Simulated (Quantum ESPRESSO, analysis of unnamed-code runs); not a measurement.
# B_Si-H (0) in Si (Fd-3m): what the highest mode of the displaced atoms depends on (Quantum ESPRESSO)

How far must the settings be pushed before the highest mode of the displaced atoms of B_Si-H (0) in Si (Fd-3m) settles, and what does each step cost?

Plane-wave DFT in Quantum ESPRESSO 7.5 at the zone centre of each supercell, on GBRV ultrasoft potentials unless a row says otherwise, each set-up with its own host cell. After a relaxation a few atoms at the defect (those nearest to its light atom or its centre) are displaced by ±0.015 Å, the others held, and the harmonic modes are solved from the forces. Times come from shared hosts of several kinds and count the displaced-atom runs alone. These are calculated values, not measurements.

In the base set-up the atom that carries the highest mode (H) ends with B at 1.34, Si at 1.63, Si at 2.71, Si at 2.71 and Si at 2.73 Å as nearest neighbours. The structures are local minima reached from one kind of start; other sites or distortions can lie lower, and none is compared here.

### 1. Plane-wave cutoff

Host cell and all else are run anew at each cutoff; differences of energies settle sooner than total energies. 64 host atoms, PBE.

| cutoff (Ry), host volume an atom (Å³) | highest modes (cm⁻¹) | highest lies on | atoms displaced | wall time × threads | note |
| --- | --- | --- | --- | --- | --- |
| 25 (20.44) | 1881, 634 (2), 532 | H65, share 0.98 | 6 | 12 min × 4 |  |
| 31 (20.44) | 1878, 638 (2), 537 | H65, share 0.98 | 6 | 21 min × 4 |  |
| 38 (20.44) | 1877, 639 (2), 537 | H65, share 0.98 | 6 | 28 min × 4 |  |
| 45 (20.44) | 1876, 638 (2), 536 | H65, share 0.98 | 6 | 38 min × 4 |  |
| 58 (20.44) | 1877, 638 (2), 536 | H65, share 0.98 | 6 | 46 min × 4 |  |

Against the cutoff it is within about 10 cm⁻¹ of the last value from 25 Ry on. The lowest cutoff compared, 25 Ry, is off by 4 cm⁻¹.

### 2. Functional

Each functional has its own host cell and relaxed structures. 64 host atoms.

| functional | highest modes (cm⁻¹) | highest lies on | atoms displaced | wall time × threads | note |
| --- | --- | --- | --- | --- | --- |
| PBE | 1876, 638 (2), 536 | H65, share 0.98 | 6 | 38 min × 4 |  |
| LDA | 1980, 666, 664 | H65, share 0.98 | 6 | 35 min × 4 |  |

The functionals span 103 cm⁻¹, from PBE (1876) to LDA (1980).

### 3. Potentials

Other sets of potentials, each at the cutoff given and in its own relaxed host cell, with the same functional and 64 host atoms.

| potentials (cutoff in Ry; host volume an atom, Å³) | highest modes (cm⁻¹) | highest lies on | atoms displaced | wall time × threads | note |
| --- | --- | --- | --- | --- | --- |
| JTH 2.0 PBE (40; 20.45) | 1872, 638 (2), 537 | H65, share 0.98 | 6 | 21 min × 4 |  |
| PseudoDojo 0.4.1 SR PBE standard (76; 20.45) | 1868, 641, 639 | H65, share 0.98 | 6 | 37 min × 4 |  |
| GBRV 1.5 (45; 20.44) | 1876, 638 (2), 536 | H65, share 0.98 | 6 | 38 min × 4 |  |

In the highest mode of the displaced atoms the rows differ by up to 8 cm⁻¹. The cutoffs of the other sets were not varied, so one may be too low; that error, in the host cell too, is part of the difference.

### 4. Outcome

```
spread over the cutoffs                     : 5 cm⁻¹
spread over these functionals               : 103 cm⁻¹
spread over the potentials at these cutoffs : 8 cm⁻¹
```

Among the rows shown, the highest mode of the displaced atoms spans, largest first: the local or semilocal functional (103 cm⁻¹), the potentials with their cutoffs (8 cm⁻¹) and the cutoff (5 cm⁻¹). Each range rests on a few rows, one of which can set it, so near ranges are not ranked by this. Harmonic modes with the far atoms held; a number in brackets behind a mode counts modes that lie together (within 0.3 cm⁻¹, 1.3 in Quantum ESPRESSO). The modes aren't set against the host's spectrum here; a mode inside it is discrete only because the far atoms are held.

Measured cost of this study's runs, whether or not they are used above (Quantum ESPRESSO's pw.x), on shared hosts:

| run | level | formula | atoms | k-mesh | cutoff | hardware | runs | wall time |
| --- | --- | --- | --- | --- | --- | --- | --- | --- |
| cell relaxation | LDA | Si | 2 | 7×7×7 | 612.3 eV | 4 MPI ranks of Arm Neoverse V1 | 1 | 5.8 s |
| relaxation of atoms | LDA | Si63BH | 65 | – | 612.3 eV | 4 MPI ranks of Arm Neoverse V1 | 1 | 18 min |
| SCF | LDA | Si63BH | 65 | – | 612.3 eV | 4 MPI ranks of Arm Neoverse V1 | 36 | 55 to 62 s each |
| cell relaxation | PBE | Si | 2 | 7×7×7 | 489.8 eV to 789.1 eV | 4 MPI ranks of Arm Neoverse V2 | 2 | 2.8 to 10 s each |
| relaxation of atoms | PBE | Si63BH | 65 | – | 789.1 eV to 1034 eV | 4 MPI ranks of Arm Neoverse V2 | 2 | 22 to 23 min each |
| SCF | PBE | Si63BH | 65 | – | 789.1 eV to 1034 eV | 4 MPI ranks of Arm Neoverse V2 | 72 | 55 to 81 s each |
| cell relaxation | PBE | Si | 2 | 7×7×7 | 421.8 eV to 612.3 eV | 4 MPI ranks of Arm Neoverse V1 | 3 | 5.3 to 7.6 s each |
| relaxation of atoms | PBE | Si63BH | 65 | – | 421.8 eV to 612.3 eV | 4 MPI ranks of Arm Neoverse V1 | 3 | 9.3 to 17 min each |
| SCF | PBE | Si63BH | 65 | – | 421.8 eV to 612.3 eV | 4 MPI ranks of Arm Neoverse V1 | 108 | 34 to 68 s each |
| cell relaxation | PBE | Si | 2 | 7×7×7 | 340.1 eV | 4 MPI ranks of Intel Xeon Platinum 8559C (Emerald Rapids) | 1 | 3.7 s |
| relaxation of atoms | PBE | Si63BH | 65 | – | 340.1 eV | 4 MPI ranks of Intel Xeon Platinum 8559C (Emerald Rapids) | 1 | 4.8 min |
| SCF | PBE | Si63BH | 65 | – | 340.1 eV | 4 MPI ranks of Intel Xeon Platinum 8559C (Emerald Rapids) | 36 | 18 to 28 s each |
| cell relaxation | PBE | Si | 2 | 7×7×7 | 489.8 eV | 4 MPI ranks of AMD EPYC 7B13 (Zen 3) | 1 | 5.8 s |
| relaxation of atoms | PBE | Si63BH | 65 | – | 544.2 eV | 4 MPI ranks of AMD EPYC 7B13 (Zen 3) | 1 | 9.2 min |
| SCF | PBE | Si63BH | 65 | – | 544.2 eV | 4 MPI ranks of AMD EPYC 7B13 (Zen 3) | 36 | 30 to 46 s each |

[Logs are printed without paths, hosts, clocks, repeated set-up lines and the standing remarks that a program may print on its own settings, such as how far it seeks lower states.]

[Hosts, paths, dates, database ids (printed as entryN), source tags and the programs' standing remarks are cut or masked in the printed files.]
